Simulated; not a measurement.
# Sb on Ag(100), ontop start, 2x2 cell: work function, bands and core levels

Aim: how the adsorbate changes the work function, the valence spectrum and the core levels in Sb on Ag(100), ontop start, 2x2 cell. Spin–orbit coupling is left out of the bands throughout.

Main program and level: unnamed code; DFT, PBE, plane-wave PAW, scalar-relativistic; PAW set soft_1, in the first sound run; inputs show where later runs differ.

This is a report of a sequence of runs, with most program output left out.

**1. The structure**

The cell holds 5 atoms: 5 Ag. Cell: a = 2.934 Å, b = 2.934 Å, c = 23.300 Å, α = 90.0°, β = 90.0°, γ = 90.0°. It derives from Ag. Vacuum lies along c.

**2. The clean face**

The clean face is the reference for what the added atoms change.

input.yaml reads:

```yaml
crystal:
  lattice:
    - [2.9344931419, 0.0, 0.0]
    - [0.0, 2.9344931419, 0.0]
    - [0.0, 0.0, 23.3]
  atoms:
    - { symbol: Ag, position: [0.0, 0.0, 0.678111588] }
    - { symbol: Ag, position: [0.5, 0.5, 0.589055794] }
    - { symbol: Ag, position: [0.0, 0.0, 0.5] }
    - { symbol: Ag, position: [0.5, 0.5, 0.410944206] }
    - { symbol: Ag, position: [0.0, 0.0, 0.321888412] }
kpoints:
  mp_grid: { grid: [14, 14, 1] }
scf:
  occupations: { method: fermi_dirac, width: 0.05 }
  n_extra_bands: 12
hamiltonian:
  xc: pbe
  pseudopotentials: { kind: paw, paw: { folder: soft_1 } }
output:
  forces: true
  write_potential: true
  volumetric_format: []
  dos:
    projected: true
    de: 0.05
    e_range: [-30, 12]
    method: { smearing: { sigma: 0.1, scheme: gaussian } }
efield:
  axis: 3
  dipole_correction: true
relax:
  f_tol: 0.03
  max_steps: 50
  constraints: [{ sites: [2, 3, 4] }]
```

On the command line:

```bash
$ dft run input.yaml --threads 8 --pin off --max-ram 40960MiB --backend cuda --events-out ev --progress --plain --runs-dir out
```

Wall time 3.2 s (1 × NVIDIA GB200 with 8 threads of Arm Neoverse V2, shared host); peak memory 1.3 GiB; 8.1 s of CPU time.

The steps of the relaxation:

| step | energy less that of the first step (eV) | largest force component (eV/Å) |
| --- | --- | --- |
| 1 | 0.0000 | 0.1216 |
| 2 | -0.0026 | 0.0328 |
| 3 | -0.0028 | 0.0012 |

Forces are held to the 8 operations that the run works with; a distortion that breaks them can't arise in this run.

The atoms that moved most (Å):

| atom | dx | dy | dz | length |
| --- | --- | --- | --- | --- |
| Ag1 | 0.000 | 0.000 | -0.044 | 0.044 |

The relaxed structure:

```xyz
5
Lattice="2.9345 0.0000 0.0000 0.0000 2.9345 0.0000 0.0000 0.0000 23.3000" Properties=species:S:1:pos:R:3
Ag    0.0000    0.0000   15.7558
Ag    1.4672    1.4672   13.7260
Ag    0.0000    0.0000   11.6500
Ag    1.4672    1.4672    9.5750
Ag    0.0000    0.0000    7.5000
```

Numbers from this step:

- free energy: -37952.1866 eV
- energy at zero smearing: -37952.1809 eV
- smearing term TS: 0.01150 eV
- Fermi energy: 4.927 eV
- symmetry operations: 8
- zero of energy: Fermi level
- share of occupied states in no projected shell: 0.0098 of the occupied states in the window
- DOS at the Fermi level: 1.367 states/eV/cell
- work function, upper face: 4.201 eV
- work function, lower face: 4.213 eV

The DOS has structure finer than the step of the table below, so its rows give means over 0.5 eV, whole bins alone (the curve runs from -8.88 to 7.92 eV). Peaks (eV: height): total -5.38: 17.2, -4.47: 19.0, -3.08: 20.7, 7.33: 4.78; Ag 4d -5.38: 15.5, -4.47: 18.5, -3.08: 20.3; Ag 5s -5.47: 1.68, -0.57: 1.25, 1.82: 1.13, 3.23: 1.22; Ag 5p* 3.92: 2.13, 5.42: 3.82, 6.42: 3.95, 7.42: 4.42.

* holds the states left over by the projection beside any projected weight of its own. DOS against E, zero at the Fermi level; means over each step; values in states/eV/cell:

| E (eV) | total | Ag 4d | Ag 5s | Ag 5p* |
| --- | --- | --- | --- | --- |
| -8.0 | 0 | 0 | 0 | 0 |
| -7.5 | 0.00519 | 2.2e-5 | 0.00514 | 2.9e-5 |
| -7.0 | 0.263 | 0.00319 | 0.258 | 0.00185 |
| -6.5 | 0.478 | 0.0336 | 0.440 | 0.00486 |
| -6.0 | 4.99 | 3.76 | 1.21 | 0.0211 |
| -5.5 | 14.2 | 12.6 | 1.52 | 0.0749 |
| -5.0 | 13.1 | 12.4 | 0.667 | 0.101 |
| -4.5 | 17.3 | 16.7 | 0.493 | 0.108 |
| -4.0 | 17.0 | 16.4 | 0.469 | 0.121 |
| -3.5 | 18.5 | 18.0 | 0.417 | 0.0792 |
| -3.0 | 16.4 | 16.0 | 0.352 | 0.0362 |
| -2.5 | 2.08 | 1.43 | 0.617 | 0.0315 |
| -2.0 | 1.01 | 0.381 | 0.592 | 0.0362 |
| -1.5 | 1.35 | 0.400 | 0.861 | 0.0896 |
| -1.0 | 1.09 | 0.233 | 0.755 | 0.105 |
| -0.5 | 1.38 | 0.256 | 0.903 | 0.216 |
| 0.0 | 1.50 | 0.208 | 0.952 | 0.335 |
| 0.5 | 1.35 | 0.139 | 0.788 | 0.422 |
| 1.0 | 1.90 | 0.154 | 0.951 | 0.796 |
| 1.5 | 1.36 | 0.0864 | 0.638 | 0.640 |
| 2.0 | 1.43 | 0.0683 | 0.560 | 0.800 |
| 2.5 | 1.90 | 0.0844 | 0.710 | 1.11 |
| 3.0 | 2.02 | 0.0893 | 0.853 | 1.08 |
| 3.5 | 1.79 | 0.0637 | 0.754 | 0.969 |
| 4.0 | 1.93 | 0.0439 | 0.443 | 1.44 |
| 4.5 | 2.04 | 0.0396 | 0.461 | 1.54 |
| 5.0 | 2.50 | 0.0419 | 0.346 | 2.12 |
| 5.5 | 3.26 | 0.0407 | 0.379 | 2.84 |
| 6.0 | 2.15 | 0.0173 | 0.200 | 1.93 |
| 6.5 | 3.12 | 0.0253 | 0.424 | 2.67 |
| 7.0 | 3.19 | 0.0223 | 0.370 | 2.79 |
| 7.5 | 4.01 | 0.0224 | 0.337 | 3.65 |

The planar mean, electrostatic potential oscillates, so the rows of the table below give means over windows of 2.04 Å about each position, cut where the curve ends. Its maxima inside the range that stand out by 2 % of the span (Å: eV): 8.6: -0.653, 10.6: -0.548, 12.7: -0.550, 14.7: -0.994. Its minima: 7.4: -7.76, 9.5: -7.94, 11.7: -7.86, 13.8: -7.97, 15.7: -7.78.

From the Fermi level. Planar mean, electrostatic potential against z; means over each step:

| z (Å) | planar mean, electrostatic potential (eV) |
| --- | --- |
| 1.02 | 4.21 |
| 3.06 | 4.21 |
| 5.10 | 4.01 |
| 7.14 | -4.16 |
| 9.18 | -5.21 |
| 11.22 | -5.17 |
| 13.26 | -5.22 |
| 15.30 | -5.29 |
| 17.34 | 2.33 |
| 19.38 | 4.19 |
| 21.42 | 4.20 |

Recipe: projected DOS times atomic cross section and asymmetry factor (unpolarised light, 54.7° from the beam), occupied states only, Fermi edge at 300 K, a Lorentzian width of 0.2 eV growing by 0.08 eV per eV of binding energy, and a resolution of 0.2 eV. Each atom is damped by exp[−depth/(λ cos θ)], θ = 60° from the normal, λ from the universal curve. Curves are cut 10 eV under the photon energy, above any shell that the free atom's threshold puts out of reach, or at the lower edge of the window: 8.9 eV at 21.2 eV, 8.9 eV at 150 eV, 8.9 eV at 900 eV, 8.9 eV at 1486.7 eV and 8.9 eV at 9251.7 eV. Matrix elements of the solid and inelastic losses aren't modelled, nor non-dipole terms, which matter above 3 keV.

Share of each shell in the spectrum's area (%), by photon energy:

| shell | 21.2 eV | 150 eV | 900 eV | 1486.7 eV | 9251.7 eV |
| --- | --- | --- | --- | --- | --- |
| Ag 5s | 0.1 | 2.5 | 0.9 | 1.3 | 13.6 |
| Ag 4d | 99.9 | 97.5 | 99.1 | 98.6 | 86.1 |

Cross sections used, in Mb an electron:

| shell | 21.2 eV | 150 eV | 900 eV | 1486.7 eV | 9251.7 eV |
| --- | --- | --- | --- | --- | --- |
| Ag 5s | 0.011 | 0.0095 | 6.6e-4 | 2.7e-4 | 7.7e-6 |
| Ag 4d | 1.9 | 0.038 | 0.0076 | 0.0021 | 4.9e-6 |

At the Fermi level the DOS is 1.37 states/eV a cell.

**3. Relaxation**

System of this step: Ag20Sb. The cell holds 21 atoms: 1 Sb and 20 Ag. Cell: a = 5.869 Å, b = 5.869 Å, c = 25.850 Å, α = 90.0°, β = 90.0°, γ = 90.0°. It derives from Ag. How the cell was made: adsorbate; added: Sb; site: ontop; coverage 0.25 monolayer; cell: 2x2; on one face. Regions: ad, 1 atom (1 Sb); L1, 4 atoms (4 Ag); L2, 4 atoms (4 Ag); L3, 4 atoms (4 Ag); rest, 8 atoms (8 Ag). Vacuum lies along c.

The cut or typed positions aren't at rest, and spectra shift with geometry, so the relaxation comes first. 12 atoms are held to stand for the bulk. A dipole correction cancels the field between unlike faces.

input.yaml reads:

```yaml
crystal:
  lattice:
    - [5.8689862838, 0.0, 0.0]
    - [0.0, 5.8689862838, 0.0]
    - [0.0, 0.0, 25.85]
  atoms:
    - { symbol: Sb, position: [0.000566427, 0.0, 0.709864603] }
    - { symbol: Ag, position: [0.0, 0.0, 0.611218569] }
    - { symbol: Ag, position: [0.5, 0.0, 0.611218569] }
    - { symbol: Ag, position: [0.0, 0.5, 0.611218569] }
    - { symbol: Ag, position: [0.5, 0.5, 0.611218569] }
    - { symbol: Ag, position: [0.25, 0.25, 0.530947776] }
    - { symbol: Ag, position: [0.75, 0.25, 0.530947776] }
    - { symbol: Ag, position: [0.25, 0.75, 0.530947776] }
    - { symbol: Ag, position: [0.75, 0.75, 0.530947776] }
    - { symbol: Ag, position: [0.0, 0.0, 0.450676983] }
    - { symbol: Ag, position: [0.5, 0.0, 0.450676983] }
    - { symbol: Ag, position: [0.0, 0.5, 0.450676983] }
    - { symbol: Ag, position: [0.5, 0.5, 0.450676983] }
    - { symbol: Ag, position: [0.25, 0.25, 0.37040619] }
    - { symbol: Ag, position: [0.75, 0.25, 0.37040619] }
    - { symbol: Ag, position: [0.25, 0.75, 0.37040619] }
    - { symbol: Ag, position: [0.75, 0.75, 0.37040619] }
    - { symbol: Ag, position: [0.0, 0.0, 0.290135397] }
    - { symbol: Ag, position: [0.5, 0.0, 0.290135397] }
    - { symbol: Ag, position: [0.0, 0.5, 0.290135397] }
    - { symbol: Ag, position: [0.5, 0.5, 0.290135397] }
kpoints:
  mp_grid: { grid: [6, 6, 1] }
scf:
  occupations: { method: fermi_dirac, width: 0.05 }
  n_extra_bands: 16
hamiltonian:
  xc: pbe
  pseudopotentials: { kind: paw, paw: { folder: soft_1 } }
output:
  forces: true
  write_potential: true
  volumetric_format: []
efield:
  axis: 3
  dipole_correction: true
relax:
  f_tol: 0.03
  max_steps: 45
  constraints: [{ sites: [9, 10, 11, 12, 13, 14, 15, 16, 17, 18, 19, 20] }]
```

The job ended after 15 s (1 × NVIDIA GB200 with 8 threads; peak memory 1.7 GiB).

Step by step:

| step | energy less that of the first step (eV) | largest force component (eV/Å) |
| --- | --- | --- |
| 1 | 0.0000 | 0.4974 |
| 2 | -0.1707 | 0.2532 |
| 3 | -0.2657 | 0.1658 |
| 4 | -0.2767 | 0.0511 |
| 5 | -0.3084 | 0.2575 |
| 6 | -0.3849 | 0.4155 |
| 7 | -0.5043 | 0.4009 |
| 8 | -0.6107 | 0.2791 |
| 9 | -0.7072 | 0.3037 |
| 10 | -0.7663 | 0.1350 |
| 11 | -0.7957 | 0.0365 |
| 12 | -0.7980 | 0.0123 |

The run keeps the 2 symmetry operations that it works with, so distortions that break them were not tested.

The atoms that moved most (Å):

| atom | dx | dy | dz | length |
| --- | --- | --- | --- | --- |
| Sb1 | 1.469 | 0.000 | -0.557 | 1.571 |
| Ag3 | 0.085 | 0.000 | -0.120 | 0.147 |
| Ag2 | -0.088 | 0.000 | -0.113 | 0.143 |
| Ag4 | 0.016 | 0.000 | 0.093 | 0.094 |
| Ag5 | -0.019 | 0.000 | 0.092 | 0.094 |
| Ag7 | 0.002 | 0.037 | -0.017 | 0.041 |
| Ag9 | 0.002 | -0.037 | -0.017 | 0.041 |
| Ag8 | 0.000 | -0.022 | -0.005 | 0.022 |

The relaxed structure:

```cif
data_structure
_symmetry_space_group_name_H-M 'P 1'
_symmetry_Int_Tables_number 1
_cell_length_a 5.8690
_cell_length_b 5.8690
_cell_length_c 25.8500
_cell_angle_alpha 90.000
_cell_angle_beta 90.000
_cell_angle_gamma 90.000
_cell_volume 890.40
loop_
_atom_site_label
_atom_site_type_symbol
_atom_site_fract_x
_atom_site_fract_y
_atom_site_fract_z
_atom_site_occupancy
Sb1 Sb 0.25090 0.00000 0.68831 1
Ag2 Ag 0.98506 0.00000 0.60683 1
Ag3 Ag 0.51448 0.00000 0.60656 1
Ag4 Ag 0.00278 0.50000 0.61480 1
Ag5 Ag 0.49668 0.50000 0.61477 1
Ag6 Ag 0.24998 0.25371 0.53075 1
Ag7 Ag 0.75033 0.25637 0.53027 1
Ag8 Ag 0.24998 0.74629 0.53075 1
Ag9 Ag 0.75033 0.74363 0.53027 1
Ag10 Ag 0.00000 0.00000 0.45068 1
Ag11 Ag 0.50000 0.00000 0.45068 1
Ag12 Ag 0.00000 0.50000 0.45068 1
Ag13 Ag 0.50000 0.50000 0.45068 1
Ag14 Ag 0.25000 0.25000 0.37041 1
Ag15 Ag 0.75000 0.25000 0.37041 1
Ag16 Ag 0.25000 0.75000 0.37041 1
Ag17 Ag 0.75000 0.75000 0.37041 1
Ag18 Ag 0.00000 0.00000 0.29014 1
Ag19 Ag 0.50000 0.00000 0.29014 1
Ag20 Ag 0.00000 0.50000 0.29014 1
Ag21 Ag 0.50000 0.50000 0.29014 1
```

This step gave:

| Item | Value |
| --- | --- |
| free energy | -158292.8600 eV |
| energy at zero smearing | -158292.8322 eV |
| smearing term TS | 0.05550 eV |
| Fermi energy | 4.304 eV |
| symmetry operations | 2 |
| work function, upper face | 4.682 eV |
| work function, lower face | 4.246 eV |

The relaxation ends 38 meV an atom lower, with a largest force component of 0.012 eV/Å on the free atoms. Between step 2 and this run (21 atoms) the value for the work function, upper face moves from 4.20 eV to 4.68 eV (+11 %).

**4. Layer-resolved bands, DOS and potential**

The main run: bands along the zone's path, each state's share in the top and middle regions, the DOS and the planar potential. The cell holds 4 small cells, so the bands are unfolded.

input.yaml reads:

```yaml
crystal:
  lattice:
    - [5.8689862838, 0.0, 0.0]
    - [0.0, 5.8689862838, 0.0]
    - [0.0, 0.0, 25.85]
  atoms:
    - { symbol: Sb, position: [0.2509028134, 0.0, 0.6883109222] }
    - { symbol: Ag, position: [-0.0149409109, 0.0, 0.6068297681] }
    - { symbol: Ag, position: [0.5144827575, 0.0, 0.6065592266] }
    - { symbol: Ag, position: [0.0027756862, 0.5, 0.6147991539] }
    - { symbol: Ag, position: [0.4966800833, 0.5, 0.61476658] }
    - { symbol: Ag, position: [0.2499776839, 0.2537126789, 0.5307514214] }
    - { symbol: Ag, position: [0.7503261653, 0.2563708152, 0.5302732825] }
    - { symbol: Ag, position: [0.2499776839, 0.7462873211, 0.5307514214] }
    - { symbol: Ag, position: [0.7503261653, 0.7436291848, 0.5302732825] }
    - { symbol: Ag, position: [0.0, 0.0, 0.450676983] }
    - { symbol: Ag, position: [0.5, 0.0, 0.450676983] }
    - { symbol: Ag, position: [0.0, 0.5, 0.450676983] }
    - { symbol: Ag, position: [0.5, 0.5, 0.450676983] }
    - { symbol: Ag, position: [0.25, 0.25, 0.37040619] }
    - { symbol: Ag, position: [0.75, 0.25, 0.37040619] }
    - { symbol: Ag, position: [0.25, 0.75, 0.37040619] }
    - { symbol: Ag, position: [0.75, 0.75, 0.37040619] }
    - { symbol: Ag, position: [0.0, 0.0, 0.290135397] }
    - { symbol: Ag, position: [0.5, 0.0, 0.290135397] }
    - { symbol: Ag, position: [0.0, 0.5, 0.290135397] }
    - { symbol: Ag, position: [0.5, 0.5, 0.290135397] }
kpoints:
  mp_grid: { grid: [6, 6, 1] }
scf:
  occupations: { method: fermi_dirac, width: 0.05 }
  n_extra_bands: 25
hamiltonian:
  xc: pbe
  pseudopotentials: { kind: paw, paw: { folder: soft_1 } }
output:
  forces: true
  write_potential: true
  volumetric_format: []
  dos:
    projected:
      site_lists:
        adsorbate: [0]
        layer_1: [1, 2, 3, 4]
        layer_2: [5, 6, 7, 8]
        layer_3: [9, 10, 11, 12]
        other_layers: [13, 14, 15, 16, 17, 18, 19, 20]
    de: 0.05
    e_range: [-30, 12]
    method: { smearing: { sigma: 0.15, scheme: gaussian } }
  eigenstates:
    kpoints:
      - [0.0, 0.0, 0.0]
      - [-0.07142857, -0.07142857, 0.0]
      - [-0.14285714, -0.14285714, 0.0]
      - [-0.21428571, -0.21428571, 0.0]
      - [-0.28571429, -0.28571429, 0.0]
      - [-0.35714286, -0.35714286, 0.0]
      # [... 24 more points ...]
      - [0.0, -0.2, 0.0]
      - [0.0, -0.1, 0.0]
    e_range: [-8.0, 4.0]
    unfold:
      supercell_matrix: [[2, 0, 0], [0, 2, 0], [0, 0, 1]]
      layers:
        axis: 3
        edges: [0.135397, 0.428916, 0.429016, 0.572657, 0.572757, 0.843048]
efield:
  axis: 3
  dipole_correction: true
```

It took 8.7 s on 1 × NVIDIA GB200 with 8 threads; peak memory 4.4 GiB; 36 s of CPU time.

This step gave:

```
Fermi energy                                   : 4.309 eV
share of occupied states in no projected shell : 0.0095 of the occupied states in the window
DOS at the Fermi level                         : 6.699 states/eV/cell
work function, upper face                      : 4.683 eV
```

A(k,E), total over k along the path and E. Zero: Fermi level.

Ten even steps from '_' (0.1 eV⁻¹) to '@' (11.3 eV⁻¹), each cell a mean:
```
____....__________________________________..............____..__::____
......____________________________________________________..__..__....
....________________________________________..____________..::__......
____________________________________________..__________....__::..____
____..________________________________________..______......::________
______________________________________________......::::::::__________
______..______________________________________..::------..____________
______________________________________________..==--::..______________
________..____..______..____________________....______________________
____________..__..______..........________..__..______________________
__________..__..__....________________....__::________________________
**++==::....::..::..::::::::::::::::::::..--..............::::--==++**
%%%%@@@@%%++========++**%%%%%%%%%%****++**##**######********##%%@@%%%%
++++++**%%@@@@%%%%####%%%%%%%%%%%%%%%%####**++++++**********%%##++++++
::::----==++**%%@@@@%%##****++******%%@@@@%%##********##%%##++----::::
--------==++****######****++++++**##%%%%%%%%@@@@@@@@@@%%**==----------
----====****%%@@@@##**++==------====================++******++====----
************========++++========++++++======----------==++**##********
++====--....____......::--======----::::::::::::::::::........--====++
____________________....__......__....________________________________
________________________..........____________________________________
______________________________________________________________________
```
Columns: k along the path (Å⁻¹) from 0 to 3.66; rows upwards: E (eV) from -7.7 to 3.07.

A(k,E), top over k along the path and E. Zero: Fermi level.

Ten even steps from '0' (0.03 eV⁻¹) to '9' (2.38 eV⁻¹), each cell a mean:
```
01010000000000000000000000000011200
10100000000100000100000000000112001
11101000000011111000001000001120111
11011000000001110100011100011101111
00000100000000000000000100111110000
00111000000101100100000111111210000
11011011100001011000011234443211111
11100110010000100001100254322111011
00001101001100000111002200000000000
00000010100011111100011100000000000
00000111011000100001102000000000000
55421121211222222222121111111123455
56776544456789998765666666555567655
66678998988888888899987777777886666
44455799997655555689877777788755444
44445677776654445666677888887554444
33456656666554444544444444445555433
55543322234455555544333333333344555
22110000001122222111111111100001122
00000000000000000000000000000000000
00000000000000000000000000000000000
00000000000000000000000000000000000
```
Columns: k along the path (Å⁻¹) from 0 to 3.66; rows upwards: E (eV) from -7.7 to 3.07.

(Continued in part 2 of 3.)

[Logs are printed without paths, hosts, clocks, repeated set-up lines and the standing remarks that a program may print on its own settings, such as how far it seeks lower states.]

[Hosts, paths, dates, database ids (printed as entryN), source tags and the programs' standing remarks are cut or masked in the printed files.]

[Maps of the electrostatic potential energy from the program leave out the sawtooth potential of an applied field or a dipole correction, so their vacuum need not be flat; work functions include it.]
